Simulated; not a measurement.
**From LDA to G0W0: SrCl2 (fluorite (111) film, 1 layers)**

Aim: the quasiparticle gap of SrCl2 (fluorite (111) film, 1 layers), starting from LDA.

Method: LDA, then G0W0 on it, plane waves, PAW.

This is a report of a sequence of runs, with most program output left out.

**1. The structure**

The cell holds 3 atoms: 2 Cl and 1 Sr. Cell: a = 4.933 Å, b = 4.933 Å, c = 31.200 Å, α = 90.0°, β = 90.0°, γ = 120.0°. It derives from SrCl2. Vacuum lies along c.

The start is a generated structure, not a measured one. The default PAW set here is soft_2. Its files were made with PBE. The Coulomb interaction is cut off across the vacuum.

**2. Relaxing the structure**

Gaps follow bond lengths, so the structure is brought to rest first.

This step: DFT, LDA, plane waves, PAW.

Contents of input.yaml:

```yaml
crystal:
  lattice:
    - [4.9332718803, 0.0, 0.0]
    - [-2.4666359402, 4.2723387721, 0.0]
    - [0.0, 0.0, 31.2]
  atoms:
    - { symbol: Cl, position: [0.6666666667, 0.3333333333, 0.467724362] }
    - { symbol: Sr, position: [0.0, 0.0, 0.5] }
    - { symbol: Cl, position: [0.3333333333, 0.6666666667, 0.532275638] }
  periodic: [true, true, false]
kpoints:
  mp_grid: { grid: [6, 6, 1] }
hamiltonian:
  xc: lda
scf:
  occupations: { method: fermi_dirac, width: 0.02 }
relax:
  f_tol: 0.02
  max_steps: 100
```

Launch:

```sh
$ dft run input.yaml --threads 4 --pin off --max-ram 17510MiB --backend cpu --events-out ev --progress --plain --runs-dir out
```

Elapsed: 3 s, on 4 threads of Arm Neoverse V1, shared host; peak memory 0.69 GiB; 11 s of CPU time.

Step by step:

| step | energy less that of the first step (eV) | largest force component (eV/Å) |
| --- | --- | --- |
| 1 | 0.0000 | 0.0680 |
| 2 | -0.0021 | 0.0201 |
| 3 | -0.0023 | 0.0003 |

Forces are held to the 12 operations that the run works with; a distortion that breaks them can't arise in this run.

The atoms that moved most (Å):

| atom | dx | dy | dz | length |
| --- | --- | --- | --- | --- |
| Cl3 | 0.000 | 0.000 | -0.034 | 0.034 |
| Cl1 | 0.000 | 0.000 | 0.034 | 0.034 |

The relaxed structure:

```xyz
3
Lattice="4.9333 0.0000 0.0000 -2.4666 4.2723 0.0000 0.0000 0.0000 31.2000" Properties=species:S:1:pos:R:3
Cl    2.4666    1.4241   14.6273
Sr    0.0000    0.0000   15.6000
Cl    0.0000    2.8482   16.5727
```

**3. The LDA band structure**

The cheap functional maps the bands first; the places of the edges decide which points the dearer methods must see.

The cell differs from the one that the last finished run ended in (c 31.200 → 27.100 Å).

Contents of input.yaml:

```yaml
crystal:
  lattice:
    - [4.9332718803, 0.0, 0.0]
    - [-2.4666359402, 4.2723387721, 0.0]
    - [0.0, 0.0, 27.1]
  atoms:
    - { symbol: Cl, position: [0.6666666667, 0.3333333333, 0.4641068307] }
    - { symbol: Sr, position: [0.0, 0.0, 0.5] }
    - { symbol: Cl, position: [0.3333333333, 0.6666666667, 0.5358931693] }
  periodic: [true, true, false]
kpoints:
  mp_grid: { grid: [6, 6, 1] }
  band_path:
    path:
      - [0, 0, 0]
      - [0.5, 0, 0]
      - [0.3333333333333, 0.3333333333333, 0]
      - [0, 0, 0]
    npoints: 10
hamiltonian:
  xc: lda
scf:
  occupations: { method: fermi_dirac, width: 0.02 }
  n_extra_bands: 5
output:
  eigenvalues: true
  forces: true
  stress: true
  write_density: true
  write_potential: true
  elf: true
  volumetric_format: npy
```

The job ended after 3.8 s (4 threads; peak memory 0.68 GiB; 14 s of CPU time).

Numbers from this step:

| Item | Value |
| --- | --- |
| filled bands | 12 |
| gap | 4.744 eV |
| valence top at | M |
| conduction bottom at | Γ |
| least direct gap | 4.971 eV |
| cell height | 27.1 Å |
| thickness between outer atoms | 1.945 Å |
| ionisation potential (top face) | 7.173 eV |
| electron affinity (top face) | 2.430 eV |

The gap is indirect, with the least direct gap 0.23 eV higher.

The electronic bands at the labelled points (eV, zero at the top of the highest nominally filled band):

| point | band 9 | band 10 | band 11 | band 12 | band 13 | band 14 | band 15 | band 16 |
| --- | --- | --- | --- | --- | --- | --- | --- | --- |
| Γ | -0.93 | -0.28 | -0.23 | -0.23 | 4.74 | 6.23 | 6.23 | 6.37 |
| halfway | -1.17 | -0.37 | -0.28 | -0.11 | 5.41 | 6.20 | 6.54 | 6.56 |
| M | -1.09 | -0.57 | -0.19 | 0.00 | 5.91 | 5.98 | 6.84 | 7.28 |
| halfway | -1.18 | -0.41 | -0.13 | -0.04 | 5.89 | 6.18 | 6.63 | 7.27 |
| K | -1.28 | -0.23 | -0.11 | -0.11 | 5.86 | 6.46 | 6.46 | 7.32 |
| halfway | -1.22 | -0.36 | -0.29 | -0.07 | 5.55 | 6.29 | 6.46 | 6.67 |
| Γ | -0.93 | -0.28 | -0.23 | -0.23 | 4.74 | 6.23 | 6.23 | 6.37 |

ELF in the ca plane at fractional y = 0.000, with atoms of Sr within 0.2 Å of it. It is the smooth field of the valence electrons, not physical close to the nuclei.

Values, 7 rows by 16 columns, each cell a mean:
```
0.00 0.00 0.00 0.00 0.00 0.00 0.00 0.38 0.69 0.68 0.03 0.00 0.00 0.00 0.00 0.00
0.00 0.00 0.00 0.00 0.00 0.01 0.06 0.09 0.36 0.18 0.07 0.02 0.00 0.00 0.00 0.00
0.00 0.00 0.00 0.00 0.00 0.03 0.24 0.36 0.08 0.25 0.35 0.09 0.01 0.00 0.00 0.00
0.00 0.00 0.00 0.00 0.00 0.05 0.30 0.47 0.12 0.35 0.42 0.12 0.01 0.00 0.00 0.00
0.00 0.00 0.00 0.00 0.00 0.03 0.20 0.26 0.06 0.17 0.28 0.07 0.00 0.00 0.00 0.00
0.00 0.00 0.00 0.00 0.00 0.00 0.03 0.13 0.58 0.32 0.03 0.01 0.00 0.00 0.00 0.00
0.00 0.00 0.00 0.00 0.00 0.00 0.00 0.46 0.54 0.73 0.04 0.00 0.00 0.00 0.00 0.00
```
Columns run along c (16.0 Å, from fractional 0.19 to 0.78 of the cell), rows up along a (4.9 Å). Atoms in or near the plane, at fractional coordinates: Sr at (0.50, 0.00).

Electrostatic potential energy in the ca plane at fractional y = 0.000, with atoms of Sr within 0.2 Å of it. With pseudopotentials it is smooth inside the atoms' cores, unlike the true potential.

Ten even steps from '0' (-31 eV) to '9' (0 eV), each cell a mean:
```
99999999999999999998620000378999999999999999
99999999999999999998751001578999999999999999
99999999999999999999876456789999999999999999
99999999999999999999988888899999999999999999
99999999999999999999999999999999999999999999
99999999999999999999999999999999999999999999
99999999999999999999999999999999999999999999
99999999999999999999999999999999999999999999
99999999999999999999998888999999999999999999
99999999999999999999887667889999999999999999
99999999999999999998863124688999999999999999
99999999999999999998730000478999999999999999
99999999999999999988610000268999999999999999
```
Columns run along c (16.0 Å, from fractional 0.19 to 0.78 of the cell; values clipped at the 3rd and 97th percentile), rows up along a (4.9 Å). Atoms in or near the plane, at fractional coordinates: Sr at (0.50, 0.00).

**4. The quasiparticle correction**

Now the one-shot GW correction: screening in the RPA, then the self-energy of the levels asked for.

This step: G0W0 on LDA, plane waves, PAW.

input.yaml, the sections that differ from step 3:

```yaml
kpoints:
  mp_grid: { grid: [3, 3, 1] }
scf:
  occupations: { method: fixed }
  convergence: { dr2_threshold: 1.0e-10 }
gw:
  n_empty_bands: 679
  ecut_chi: 65.0
  qp_bands: [v2, c2]
  qp_kpoints: band_edges
  screening: { model: contour_deformation }
# crystal, hamiltonian: as in step 3
# output: removed
```

Elapsed: 1.9 min, on 4 threads; peak memory 4.3 GiB; 7.1 min of CPU time.

Numbers from this step:

```
bands summed                                 : 691
plane waves in the screening matrix          : 689
q-points in the mesh                         : 9
G0W0 gap on the mesh                         : 8.098 eV
k of the valence top                         : 0, 0.3333, 0
k of the conduction bottom                   : 0, 0, 0
starting gap on the mesh                     : 4.791 eV
Z at the valence top                         : 0.8045
Z at the conduction bottom                   : 0.8841
least direct G0W0 gap on the computed points : 8.256 eV
```

The gap on the mesh goes from 4.79 eV to 8.10 eV, a correction of +3.31 eV. Between the two edge states, bare exchange in place of the xc potential would open the gap by 8.02 eV, and correlation takes back 4.72 eV. The start differs from the 4.74 eV found before because this mesh misses an edge.

Limits: finite bands, cutoff and mesh; coarse mesh for a sheet; no spin-orbit coupling. v1 is the top filled band, c1 the lowest empty one. Levels before and after the correction, in eV, zero at the valence-band top of each column:

|  | conduction bottom | valence top |
| --- | --- | --- |
| Kohn-Sham | 4.79 | 0.00 |
| G0W0 | 8.10 | 0.00 |

|  | level | occupation | energy (eV) |
| --- | --- | --- | --- |
| Kohn-Sham | Γ v2-v1 | 2 | -0.180 |
| Kohn-Sham | Γ c1 | 0 | 4.791 |
| Kohn-Sham | Γ c2 | 0 | 6.273 |
| Kohn-Sham | (0 0.333 0) v2 | 2 | -0.197 |
| Kohn-Sham | (0 0.333 0) v1 | 2 | 0.000 |
| Kohn-Sham | (0 0.333 0) c1 | 0 | 5.744 |
| Kohn-Sham | (0 0.333 0) c2 | 0 | 6.147 |
| G0W0 | Γ v2-v1 | 2 | -0.158 |
| G0W0 | Γ c1 | 0 | 8.098 |
| G0W0 | Γ c2 | 0 | 10.326 |
| G0W0 | (0 0.333 0) v2 | 2 | -0.214 |
| G0W0 | (0 0.333 0) v1 | 2 | 0.000 |
| G0W0 | (0 0.333 0) c1 | 0 | 9.295 |
| G0W0 | (0 0.333 0) c2 | 0 | 10.030 |

How the two edges are built up, in eV (the quasiparticle level is the starting level plus Σx plus Σc less Vxc):

| run | edge | start | Σx | Σc | Vxc | Z | QP |
| --- | --- | --- | --- | --- | --- | --- | --- |
| G0W0 | valence top | -7.22 | -20.38 | 2.36 | -16.17 | 0.80 | -9.07 |
| G0W0 | conduction bottom | -2.43 | -3.21 | -2.35 | -7.03 | 0.88 | -0.97 |

The mesh misses an edge: the LDA gap is 4.79 eV on it and 4.74 eV over path and its own mesh together. Taking the shift of +3.31 eV as rigid gives 8.05 eV for the zone.

**5. What spin-orbit coupling does to the gap**

The many-body steps leave out spin-orbit coupling, so its effect is taken from a two-component run, with twice the bands.

This step: DFT, LDA with spin-orbit coupling, plane waves, PAW.

input.yaml, the sections that differ from step 4:

```yaml
kpoints:
  mp_grid: { grid: [6, 6, 1] }
  band_path:
    path: [[0.0, 0.0, 0.0], [0.5, 0.0, 0.0], [0.3333333333, 0.3333333333, 0.0]]
    npoints: 1
scf:
  occupations: { method: fixed }
  n_extra_bands: 10
magnetization:
  noncollinear: true
  spin_orbit: true
output:
  eigenvalues: true
  forces: true
  stress: true
# crystal, hamiltonian: as in step 4
# gw: removed
```

The job ended after 16 s (4 threads; peak memory 1.6 GiB; 59 s of CPU time).

This step gave:

```
gap                             : 4.742 eV
valence top at                  : M
conduction bottom at            : Γ
least direct gap                : 4.920 eV
cell height                     : 27.1 Å
thickness between outer atoms   : 1.945 Å
ionisation potential (top face) : 7.171 eV
electron affinity (top face)    : 2.429 eV
```

The gap is that of LDA.

With spin-orbit coupling the LDA gap goes from 4.744 eV to 4.742 eV, a change of −0.002 eV, read at the same corners and edge points and on the mesh. Added to the G0W0 gap, 8.051 eV (8.098 eV on the mesh, less 0.047 eV for edges off it), it gives 8.049 eV.

**6. Outcome**

| Item | Value |
| --- | --- |
| LDA gap | 4.74 eV, indirect |
| G0W0 gap on the mesh | 8.10 eV, from k = (0.000, 0.333, 0.000) to k = Γ |
| G0W0 gap over the zone (rigid shift) | 8.05 eV |
| with the spin-orbit change | 8.05 eV |
| GW settings | 3×3×1 mesh, 679 empty bands, screening to 65 eV |
| known limits | not at the basis limit; coarse mesh for a sheet |

What this shows: G0W0 changes the gap by +3.31 eV, from 4.79 eV to 8.10 eV on the mesh: the valence edge shifts by −1.85 eV and the conduction edge by +1.46 eV on the run's own scale; in a sheet such absolute shifts are far from their band limit. Z is 0.80 and 0.88 at the edges, as usual for well-defined quasiparticles. The GW step took 1.9 min, about 30 times the 3.8 s of the LDA step. The run is at finite bands, cutoff and mesh; with a second rung (292 bands and 36 eV gave 7.96 eV, 691 bands and 65 eV 8.10 eV), a line in one over the bands estimates the limit at 8.20 eV on this mesh. In a film the band edges may be surface states, so its gap need not approach the bulk's. At these cutoffs the gaps of films stand short of the band limit, often by tenths of an eV, while the trend with thickness is less touched. The mesh in the plane is coarse for a sheet; gap and any exciton binding can still move on denser ones.

[Paths, hosts, dates, memory and timing lines, banners, echoed tables and standing remarks are left out of the program output.]

[Logs are printed without paths, hosts, clocks, repeated set-up lines and the standing remarks that a program may print on its own settings, such as how far it seeks lower states.]

[Runs of the session that timed out or met a known fault of the program may be left out.]

[Cells called generated may have been cut or substituted from an entry of the Crystallography Open Database or the Materials Project.]

[Hosts, paths, dates, database ids (printed as entryN), source tags and the programs' standing remarks are cut or masked in the printed files.]
